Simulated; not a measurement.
# Ce5ZrS6 (Ce on 83 % of the Zr sites, one arrangement): spectral function in the small cell's zone, part 2 of 3

How much of the parent's band structure survives the second element in Ce5ZrS6 (Ce on 83 % of the Zr sites, one arrangement)? Spin–orbit coupling is left out of the bands unless a step names it.

DFT, PBE+U, plane-wave PAW, default files, scalar-relativistic.

So far: The starting structure; Relaxation.

The structure was built from a prototype and need not be the compound's stable phase.

In doubt: a part-filled 4f shell, where there is one, can sit in one of many states, so energies may not be the lowest and differences between runs may mislead; derivatives with an open 4f shell can jump between states, which bears on forces and vibrations.

**3. Unfolding onto the small cell**

The supercell folds the bands of 6 small cells together. Projecting each state on the small cell's wave vectors undoes that and gives the initial-state part of what angle-resolved photoemission maps, without matrix elements.

File input.yaml:

```yaml
crystal:
  lattice:
    - [2.856, -2.856, -5.712]
    - [2.856, 5.712, 2.856]
    - [2.856, -2.856, 5.712]
  atoms:
    - { symbol: Ce, position: [0.6666666667, 0.3333333333, 0.0], spin: 1.0 }
    - { symbol: Ce, position: [0.5006532196, 0.0013064393, 0.5], spin: 1.0 }
    - { symbol: Ce, position: [0.8326801137, 0.6653602274, 0.5], spin: 1.0 }
    - { symbol: Ce, position: [-0.0049238368, -0.0098476736, 0.0], spin: 1.0 }
    - { symbol: Ce, position: [0.3382571701, 0.6765143402, 0.0], spin: 1.0 }
    - { symbol: Zr, position: [0.1666666667, 0.3333333333, 0.5] }
    - { symbol: S, position: [0.771391364, 0.0164031984, 0.2631827799] }
    - { symbol: S, position: [0.5619419693, 0.6502634683, 0.7368172201] }
    - { symbol: S, position: [0.9313362314, 0.3333333333, 0.7431446336] }
    - { symbol: S, position: [0.088321499, 0.6502634683, 0.2631827799] }
    - { symbol: S, position: [0.401997102, 0.3333333333, 0.2568553664] }
    - { symbol: S, position: [0.2450118344, 0.0164031984, 0.7368172201] }
magnetization:
  spin_polarized: true
kpoints:
  mp_grid: { grid: [4, 4, 4] }
scf:
  occupations: { method: fermi_dirac, width: 0.02 }
  n_extra_bands: 15
hamiltonian:
  xc: pbe
  pseudopotentials: { kind: paw }
  hubbard: [{ species: Ce, l: f, u_eff: 5 }]
output:
  forces: true
  stress: true
  efg: { contact_densities: true }
  dos:
    projected: true
    de: 0.05
    e_range: [-30, 12]
    method: { smearing: { sigma: 0.1, scheme: gaussian } }
  eigenstates:
    kpoints:
      - [0.0, 0.0, 0.0]
      - [-0.05, 0.1, -0.05]
      - [-0.1, 0.2, -0.1]
      - [-0.15, 0.3, -0.15]
      - [-0.2, 0.4, -0.2]
      - [-0.25, 0.5, -0.25]
      # [... 33 more points ...]
      - [-0.375, 0.125, -0.375]
      - [-0.4375, 0.0625, -0.4375]
    e_range: [-9.0, 7.0]
    unfold: { supercell_matrix: [[-2, 0, 1], [1, 0, 1], [0, 2, -1]] }
```

The run is started by

```bash
$ dft run input.yaml --threads 4 --pin off --max-ram 12288MiB --backend cpu --events-out ev --progress --plain --runs-dir out
```

Numbers of over 12 decimals in the logs are rounded to 6 here.

Log:

```text
[...]
Zr, Ce: output.efg is read without spin–orbit coupling, which moves field gradients at and beside such atoms by some per cent and up to a factor of two; PAW files take it under magnetization.noncollinear and magnetization.spin_orbit
[...]
Crystal: 12 atoms, lattice volume = 279.548 Å³
Basis set: ecut = 420 eV, 5487 PW (Γ), exchange–correlation on 96×96×96 points (8 copies of the dense FFT grid, shifted against one another)
Bands: 103, of which v1, the nominal top of the filled ones, is band 54 counted from 1 (53 counted from 0)
Symmetry: 4 space group operations
[...]
k-points: 24 of 64
[...]
SCF iter   1: F=—  HF=-42496.815032 eV  |F-HF|=—  |Δ(HF+E_count)|=         —  Δρ=8.15e-2 (↑2.92e-2 ↓8.15e-2)  dr2=9.17e0  dr2_m=2.52e0  M=4.929 μB ∫|m|=5.105 μB  β_m=0.30  ethr=3.10e-3  ⟨swp⟩=5.5  Hψ=20329  notcnv=0  defer=312
[...]
SCF iter   8: F=—  HF=-42493.462898 eV  |F-HF|=—  |Δ(HF+E_count)|=   1.59e-4  Δρ=6.39e-5 (↑5.57e-5 ↓6.39e-5)  dr2=5.05e-6  dr2_m=8.41e-6  M=5.106 μB ∫|m|=5.491 μB  β_m=0.98  ethr=2.32e-7  ⟨swp⟩=2.4  Hψ=9348  notcnv=0  defer=1
Bands: 69, of which v1, the nominal top of the filled ones, is band 54 counted from 1 (53 counted from 0)
Symmetry: 2 space group operations
k-points: 36 of 64
[...]
SCF iter   1: F=—  HF=-42479.142547 eV  |F-HF|=—  |Δ(HF+E_count)|=         —  Δρ=2.26e-2 (↑2.26e-2 ↓2.22e-2)  dr2=9.40e-1  dr2_m=1.11e0  M=-4.044 μB ∫|m|=11.357 μB  ethr=9.26e-7  ⟨swp⟩=11.3  Hψ=40506  notcnv=0  defer=163
[...]
SCF iter  72: F=-42493.558930 eV  HF=-42493.558930 eV  |F-HF|=3.21e-8  |Δ(HF+E_count)|=  2.18e-11  Δρ=2.28e-6 (↑2.28e-6 ↓1.13e-6)  dr2=2.11e-8  dr2_m=4.23e-9  M=5.276 μB ∫|m|=5.610 μB  ethr=3.34e-12  ⟨swp⟩=4.3  Hψ=25336  notcnv=0
SCF 1 converged in 72 iterations: F = -42493.558930 eV  dr2 = 2.11e-8
[...]
NSCF: frozen V_eff on 41 k-points
SCF converged after 80 iterations (8 of them in the search for the orbital order of the open f shells)
Stability not told: the SCF's own minimisation came to no verdict on its close, and a probe of this close did not settle it; the lowest value that the minimisation read is 6.6e-3 (residual 1.3e-2): no lower mode is shown, and none is ruled out
Magnetization: 5.2763 μB (56.6381 up, 51.3619 down)
Absolute magnetization: 5.5290 μB (∫|ρ↑−ρ↓|, with the PAW one-centre terms)
[...]
Per-site moments (μB) at R_I (Å): [(0.989970, 1.181710), (0.984736, 1.179539), (0.984736, 1.179539), (0.990254, 1.180727), (0.990254, 1.180727), (-0.027038, 1.118046), (-0.00656935, 1.118046), (-0.00656935, 1.118046), (-0.00647797, 1.127458), (-0.00630766, 1.118046), (-0.00647797, 1.127458), (-0.00630766, 1.118046)]
Free energy (F): -42493.558930 eV
[...]
Internal energy: -42493.550762 eV  (E = F + TS)
E sigma→0 (E₀):  -42493.554846 eV
Entropy (-TS):   -0.008169 eV (-0.681 meV/atom)
Fermi energy:    12.795298 eV
[...]
--- Forces (eV/Å), atoms counted from 1 ---
  atom   1  Ce     0.00000000     0.00000000     0.00000000
  atom   2  Ce    -0.00265333    -0.00055143     0.00352696
  atom   3  Ce     0.00265333     0.00055143    -0.00352696
  atom   4  Ce    -0.01234980    -0.00761042     0.01196753
  atom   5  Ce     0.01234980     0.00761042    -0.01196753
  atom   6  Zr     0.00000000     0.00000000     0.00000000
  atom   7  S     -0.01313623     0.01663990     0.01580671
  atom   8  S      0.01313623    -0.01663990    -0.01580671
  atom   9  S      0.04036833    -0.01629766    -0.02327134
  atom  10  S     -0.03341065     0.00028845     0.02171219
  atom  11  S     -0.04036833     0.01629766     0.02327134
  atom  12  S      0.03341065    -0.00028845    -0.02171219
  max |Σ_I F_I| component: 1.08e-18 eV/Å
--- Stress (GPa, compression-positive) ---
        0.695379      -0.048204       0.028491
       -0.048194       0.787046       0.031499
        0.028543       0.031543       1.097043
  P = ⅓ Tr σ = 0.8598 GPa (8.598 kbar)
--- PAW observables at the nuclei: V_zz in 10²¹ V/m², potentials from the cell's mean, atoms counted from 1 ---
  atom   1  Ce V_zz =    +6.860994   η = 0.3303   by run symmetry: allowed
            electrostatic potential = -10136.253487 V   contact ρ = 2443334.336459 e/Å³   contact ρ_s (e/Å³): all electrons +0.314213, valence +12.732341
  atom   2  Ce V_zz =    +1.239750   η = 0.7119   by run symmetry: allowed
[...]
atom   3  Ce V_zz =    +1.239750   η = 0.7119   by run symmetry: allowed
[...]
atom   4  Ce V_zz =    -4.024952   η = 0.0700   by run symmetry: allowed
[...]
atom   5  Ce V_zz =    -4.024952   η = 0.0700   by run symmetry: allowed
[...]
atom   6  Zr V_zz =    +0.883266   η = 0.2919   by run symmetry: allowed
[...]
atom   7  S  V_zz =    +2.360857   η = 0.0569   by run symmetry: allowed
[...]
atom   8  S  V_zz =    +2.360857   η = 0.0569   by run symmetry: allowed
[...]
atom   9  S  V_zz =    +2.413818   η = 0.1044   by run symmetry: allowed
[...]
atom  10  S  V_zz =    +2.388542   η = 0.0680   by run symmetry: allowed
[...]
atom  11  S  V_zz =    +2.413818   η = 0.1044   by run symmetry: allowed
[...]
atom  12  S  V_zz =    +2.388542   η = 0.0680   by run symmetry: allowed
[...]
--- Band table (eV; the first three rows and the last of 72) ---
  k-point 0 ↑: bands = [... 50 lower, 9.8476, 9.9388, 9.9752, 12.4050, 12.4708, 12.5118, 12.9110, 12.9556, ... 11 higher]
  k-point 1 ↑: bands = [... 50 lower, 9.8109, 9.9313, 9.9385, 12.5721, 12.7125, 12.7220, 12.9647, 13.0197, ... 11 higher]
  k-point 2 ↑: bands = [... 50 lower, 9.8003, 9.9137, 9.9279, 12.8879, 12.9459, 12.9782, 13.0278, 13.0283, ... 11 higher]
  k-point 35 ↓: bands = [... 50 lower, 12.2078, 12.3941, 12.4593, 14.0273, 14.1762, 14.2830, 14.5099, 14.6468, ... 11 higher]
Occupation matrices written to <dir>
```

The job ended after 10 min (4 threads of Intel Xeon Platinum 8375C at 2.90GHz (Ice Lake), shared host; peak memory 3.9 GiB; 39 min of CPU time).

This step gave:

- free energy: -42493.5589 eV
- energy at zero smearing: -42493.5548 eV
- smearing term TS: 0.008169 eV
- magnetization: 5.276 μB
- absolute magnetization: 5.529 μB
- symmetry operations: 2
- pressure: 0.8598 GPa
- zero of energy: Fermi level
- share of occupied states in no projected shell: 0.0042 of the occupied states in the window
- DOS at the Fermi level: 5.377 states/eV/cell

A(k,E), total, spin up over k along the path and E. Zero: Fermi level.

Ten even steps from '0' (0.01 eV⁻¹) to '9' (3.36 eV⁻¹), each cell a mean:
```
324632211113433333443444311211
557521000002444455524311332100
666100000001244556355100145200
661000000002014666762000012100
851000000110001368510000000200
113100000120000011100000000000
001310001100000000000000000020
000132122000000000000000000012
111113431000000011100000000013
543333443322222345322222222234
985322221111122479621100111122
344565564221223553741011112245
022122345653223410264111234454
002112223455444200035533544432
001222001223333000013355333310
000110000002331000002211221000
000000000000110000000222200000
000000000000000000000011000000
000000000000000000000000000000
000000000000000000000000000000
000000000000000000000000000000
000000000000000000000000000000
```
Columns: k along the path (Å⁻¹) from 0 to 4.94 (not evenly spaced); rows upwards: E (eV) from -8.7 to 1.61.

A(k,E), total, spin dn over k along the path and E. Zero: Fermi level.

Values in eV⁻¹, 12 rows by 16 columns, each cell a mean:
```
1.52 1.94 0.95 0.53 0.35 0.37 1.36 1.31 1.47 1.67 1.19 1.26 0.82 1.06 0.61 0.42
2.16 1.10 0.22 0.11 0.11 0.30 0.54 1.30 1.94 2.02 1.82 0.46 0.14 0.78 0.86 0.11
1.67 0.63 0.13 0.10 0.15 0.65 0.17 0.29 1.22 1.69 0.51 0.09 0.08 0.14 0.41 0.15
0.22 0.52 0.65 0.23 0.56 0.22 0.06 0.08 0.17 0.22 0.12 0.06 0.05 0.06 0.15 0.43
0.23 0.16 0.42 0.83 0.44 0.08 0.05 0.08 0.16 0.22 0.09 0.05 0.04 0.05 0.07 0.57
1.98 1.11 0.88 1.11 0.52 0.17 0.15 0.26 1.16 1.91 0.30 0.08 0.07 0.11 0.19 0.75
0.82 1.03 1.16 1.25 1.76 1.27 0.76 0.99 1.42 0.91 1.63 0.37 0.28 0.79 1.30 1.61
0.23 0.72 0.68 0.69 0.76 1.41 1.38 1.28 0.49 0.21 1.03 1.66 1.59 1.51 1.39 0.69
0.10 0.32 0.46 0.14 0.14 0.32 0.81 0.63 0.12 0.10 0.28 0.81 0.74 0.70 0.28 0.13
0.05 0.06 0.07 0.05 0.05 0.07 0.16 0.12 0.06 0.05 0.07 0.37 0.57 0.13 0.06 0.05
0.02 0.03 0.03 0.02 0.02 0.03 0.04 0.04 0.02 0.02 0.03 0.05 0.07 0.04 0.03 0.02
0.01 0.02 0.02 0.01 0.01 0.02 0.02 0.02 0.01 0.01 0.02 0.02 0.03 0.02 0.02 0.01
```
Columns: k along the path (Å⁻¹) from 0 to 4.94 (not evenly spaced); rows upwards: E (eV) from -8.7 to 1.61.

Peaks of A(k,E) at the labelled points: for each region the eleven nearest the zero at most, each over 6 % of that point's highest, and the highest may be left out; weight and spread sum the levels within three half widths or 0.3 eV, so near peaks share levels. Peaks of the spectral function:

```csv
point,weight on,E (eV),A (1/eV),weight near the peak,rms spread of levels (eV)
Γ,total,-3.28,8.671,6.416,0.147
Γ,total,-0.28,7.809,5.562,0.146
Γ,total,0.7,5.771,5.185,0.296
Γ,total,1.3,3.134,3.761,0.308
X,total,-4.48,2.446,2.392,0.26
X,total,-3.54,4.255,3.826,0.208
X,total,-2.72,2.211,2.859,0.272
X,total,-2.22,2.942,2.795,0.258
X,total,1.36,1.469,1.375,0.238
U,total,-4.34,4.73,4.859,0.261
U,total,-2.94,1.431,0.866,0.071
U,total,-0.66,2.792,1.792,0.092
K,total,-4.64,3.862,4.806,0.305
K,total,-4.28,3.763,4.354,0.262
K,total,-2.96,1.426,0.911,0.141
K,total,-0.7,2.822,1.883,0.132
K,total,1.3,0.788,0.781,0.283
L,total,-6.36,2.907,1.734,0.02
L,total,-5.06,6.053,4.113,0.149
L,total,-2.74,1.139,0.715,0.096
W,total,-5.02,3.367,3.509,0.267
W,total,-4.48,3.06,4.523,0.383
W,total,-4.2,3.019,3.588,0.279
W,total,-2.94,1.507,0.844,0.043
W,total,0.46,4.589,3.709,0.208
```

The DOS has structure finer than the step of the table below, so its rows give means over 2 eV, whole bins alone (the curve runs from -30.0 to 1.43 eV). Peaks (eV: height): total -28.2: 29.9, -18.1: 37.7, -13.6: 17.2, -4.9: 22.0; S 3p -6.1: 4.21, -4.6: 15.5; Ce 5d -4.9: 4.27, -1.4: 2.27, -0.5: 4.32, 0.8: 5.50; Ce 4f -3.0: 13.1; Zr 4d -4.9: 1.50, -0.5: 1.63, 1.3: 3.12.

* holds the states left over by the projection beside any projected weight of its own. Table of DOS by E, zero at the Fermi level; means over each step; 7 of 12 lines; values in states/eV/cell:

```csv
E (eV),total,S 3p,Ce 5d,Ce 4f,Zr 4d,Ce 6s,Zr 5p*
-28,3.00,0.0262,0.00702,9.8e-5,3.9e-6,0.00523,0
-26,0,0,0,0,0,0,0
-24,0,0,0,0,0,0,0
-22,0,0,0,0,0,0,0
-20,0.0142,1.5e-4,1.1e-4,0,1.7e-5,7.2e-5,5.0e-6
-18,15.0,0.303,0.133,0.00285,0.0155,0.107,0.00199
-16,0,0,0,0,0,0,0
-14,5.83,0.00991,0.593,0.0156,0.0959,0.320,0.0112
-12,0.169,2.7e-4,0.00529,8.9e-4,0.00138,0.00224,4.3e-4
-10,0,0,0,0,0,0,0
-8,0,0,0,0,0,0,0
-6,5.40,3.54,0.931,0.0407,0.212,0.441,0.0191
-4,13.4,9.35,1.98,1.08,0.499,0.112,0.0656
-2,2.67,0.186,0.746,1.53,0.162,0.00403,0.0357
0,6.35,0.490,3.50,0.458,1.44,0.0731,0.321
```

Simulated valence spectra by photon energy, shown to 13 eV, since a deeper line would dwarf them at some energies; the 100 % can be that line's tail at the edge; this run's widths, added to any smearing of the DOS itself: Gaussian 0.35 eV, Lorentzian 0.2 eV plus 0.03 an eV of depth. The intensity by binding energy, zero at the Fermi level; values in % of the maximum within 13 eV:

```csv
binding energy (eV),21.2 eV,60 eV,1486.7 eV,2984.3 eV,5414.7 eV
-1,1.33,0.869,2.07,1.95,1.54
0,23.8,9.78,26.9,23.1,14.9
1,23.7,9.96,27.3,23.8,15.5
2,9.30,8.23,14.7,11.2,7.15
3,15.5,96.6,96.9,43.8,17.7
4,74.7,53.1,78.7,56.7,34.4
5,86.2,50.0,85.3,66.7,43.6
6,26.2,15.8,29.2,25.7,20.0
7,3.20,2.29,4.92,4.96,4.34
8,1.24,1.15,3.21,3.79,3.70
9,0.693,0.895,3.20,4.17,4.29
10,0.448,0.932,3.94,5.38,5.65
11,0.316,1.31,5.94,8.19,8.60
12,-,3.00,13.0,17.5,18.1
```

Maxima picked by a test of local sharpness, so broad peaks and shoulders can be missing; peaks within 0.45 eV of a curve's cut are left out. Valence peaks, by row:

```csv
photon energy (eV),binding energy (eV),height (% of the maximum within 13 eV),main shell,its share (%)
21.2,4.65,100,S 3p,59.44
21.2,1.3,22.16,Ce 5d,68.84
21.2,0.45,47.58,Ce 5d,63.17
60,28.2,15.1,Zr 4p,97.87
60,18.1,50.33,Ce 5p,91.84
60,13.5,36.4,S 3s,88.42
60,4.5,60.38,S 3p,71.37
60,2.95,100,Ce 4f,94.43
60,0.45,18.72,Ce 5d,50.79
1487,28.2,152.4,Zr 4p,98.96
1487,18.1,516.4,Ce 5p,97.56
1487,13.5,142.7,S 3s,86.32
1487,4.6,98.38,S 3p,48.64
1487,2.95,100,Ce 4f,89.55
1487,1.35,26.16,Ce 5d,69.11
1487,0.45,53.14,Ce 5d,66.74
2984,28.2,196.4,Zr 4p,98.81
2984,18.1,856.3,Ce 5p,98.27
2984,13.5,182.9,S 3s,86.75
2984,4.65,74.78,Ce 5d,44.7
2984,2.95,44.95,Ce 4f,80.51
2984,1.35,22.96,Ce 5d,77.59
2984,0.45,45.99,Ce 5d,75.98
5415,28.2,176,Zr 4p,98.54
5415,18.1,995.6,Ce 5p,98.59
5415,13.5,181.8,S 3s,87.02
5415,4.7,47.12,Ce 5d,47.77
5415,2.95,18.02,Ce 4f,66.67
5415,1.35,15.05,Ce 5d,79.38
5415,0.45,29.66,Ce 5d,78.97
```

The intensity has structure finer than the step of the table below, so its rows give means over 1 eV, whole bins alone (the curve runs from -30.0 to 1.43 eV). Peaks (eV: height): Zr L-beta2 -4.8: 95.2, -0.5: 99.8; S K-beta -4.6: 99.9; S K-beta, E along x -4.5: 99.2; S K-beta, E along y -4.5: 99.8; S K-beta, E along z -4.6: 101.

Shapes are the site's partial DOS without matrix elements, which overweights lines from ligand s bands. Intensity against emission energy less the core level's binding energy, zero at the Fermi level; means over each step; values in % of the unpolarised maximum:

```csv
emission energy less the core level's binding energy (eV),Zr L-beta2,S K-beta,"S K-beta, E along x","S K-beta, E along y","S K-beta, E along z","S L2,3"
-29,0.310,0.167,0.170,0.170,0.163,0.0892
-28,0.342,0.252,0.256,0.256,0.243,0.152
-27,0.379,0.139,0.140,0.140,0.136,0.0859
-26,0.424,0.105,0.106,0.106,0.104,0.0844
-25,0.479,0.106,0.106,0.106,0.105,0.0984
-24,0.551,0.117,0.117,0.117,0.117,0.121
-23,0.646,0.138,0.138,0.138,0.138,0.157
-22,0.785,0.175,0.175,0.175,0.175,0.217
-21,1.01,0.249,0.249,0.249,0.250,0.340
-20,1.48,0.462,0.462,0.461,0.463,0.747
-19,2.46,1.44,1.44,1.43,1.44,4.36
-18,3.02,2.52,2.51,2.51,2.54,5.13
-17,2.72,1.01,1.01,1.01,1.01,1.44
-16,3.27,0.473,0.472,0.472,0.474,1.80
-15,5.76,0.403,0.402,0.402,0.403,5.50
-14,11.7,0.472,0.472,0.472,0.473,52.2
-13,12.1,0.538,0.539,0.538,0.537,55.0
-12,6.70,0.602,0.603,0.602,0.601,5.38
-11,4.85,0.781,0.782,0.781,0.780,1.64
-10,5.03,1.10,1.10,1.10,1.10,0.809
-9,6.52,1.70,1.70,1.70,1.69,0.488
-8,10.2,3.06,3.07,3.06,3.05,0.334
-7,19.8,7.90,7.97,7.91,7.82,0.273
-6,47.7,33.1,33.5,33.1,32.8,0.719
-5,87.9,83.0,82.8,82.6,83.6,1.26
-4,72.7,79.7,79.2,80.7,79.1,1.00
-3,42.7,21.6,21.8,21.3,21.9,0.161
-2,50.4,6.29,6.39,6.09,6.38,0.101
-1,85.8,4.84,4.84,4.76,4.89,0.184
0,78.4,3.44,3.42,3.39,3.38,0.197
```

Shapes are the site's partial DOS without matrix elements, which overweights lines from ligand s bands. Emission peaks, by row:

```csv
line,energy (eV),height (%)
Zr L-beta2,-13.45,14.18
Zr L-beta2,-4.75,95.29
Zr L-beta2,-0.5,100
S K-beta,-4.55,100
S K-beta,-0.55,5.108
"S K-beta, E along x",-4.5,99.36
"S K-beta, E along y",-4.5,99.97
"S K-beta, E along z",-4.55,100.7
"S K-beta, E along z",-0.55,5.281
"S L2,3",-18.45,8.25
"S L2,3",-13.5,100
```

Recipe: projected DOS times atomic cross section and asymmetry factor (linear light, 0° from the polarisation), occupied states only, Fermi edge at 20 K, a Lorentzian width of 0.2 eV growing by 0.03 eV per eV of binding energy, and a resolution of 0.35 eV. Curves are cut 10 eV under the photon energy, above any shell that the free atom's threshold puts out of reach, or at the lower edge of the window: 11.2 eV at 21.2 eV, 30 eV at 60 eV, 30 eV at 1486.7 eV, 30 eV at 2984.3 eV and 30 eV at 5414.7 eV. A star in tables and legends marks shells that hold the states left over by the projection (0.4 % of the filled ones), a stand-in for orbitals that the files don't project on. Matrix elements of the solid and inelastic losses aren't modelled, nor non-dipole terms, which matter above 3 keV.

Share of each shell in the spectrum's area (%), by photon energy:

```csv
shell,21.2 eV,60 eV,1486.7 eV,2984.3 eV,5414.7 eV
Ce 5p,0.0,20.8,52.1,63.6,70.8
Ce 5d,37.0,9.4,8.0,5.8,3.7
Ce 4f,1.7,23.5,5.1,1.5,0.5
Zr 4p,0.0,6.1,14.3,13.5,11.5
Zr 4d,13.7,1.8,1.6,0.7,0.3
S 3s,0.0,13.6,12.0,11.3,10.7
S 3p,47.3,24.4,6.2,2.7,1.3
```

The largest force component on a free atom is 0.040 eV/Å, a little over the usual target of 0.03 eV/Å. At the Fermi level the DOS is 5.38 states/eV a cell, and on the broadened curves Ce 5d holds 52 % of the total there.

[end of part 2 of 3]

[Logs are printed without paths, hosts, clocks, repeated set-up lines and the standing remarks that a program may print on its own settings, such as how far it seeks lower states.]

[Hosts, paths, dates, database ids (printed as entryN), source tags and the programs' standing remarks are cut or masked in the printed files.]

[Maps of the electrostatic potential energy from the program leave out the sawtooth potential of an applied field or a dipole correction, so their vacuum need not be flat; work functions include it.]
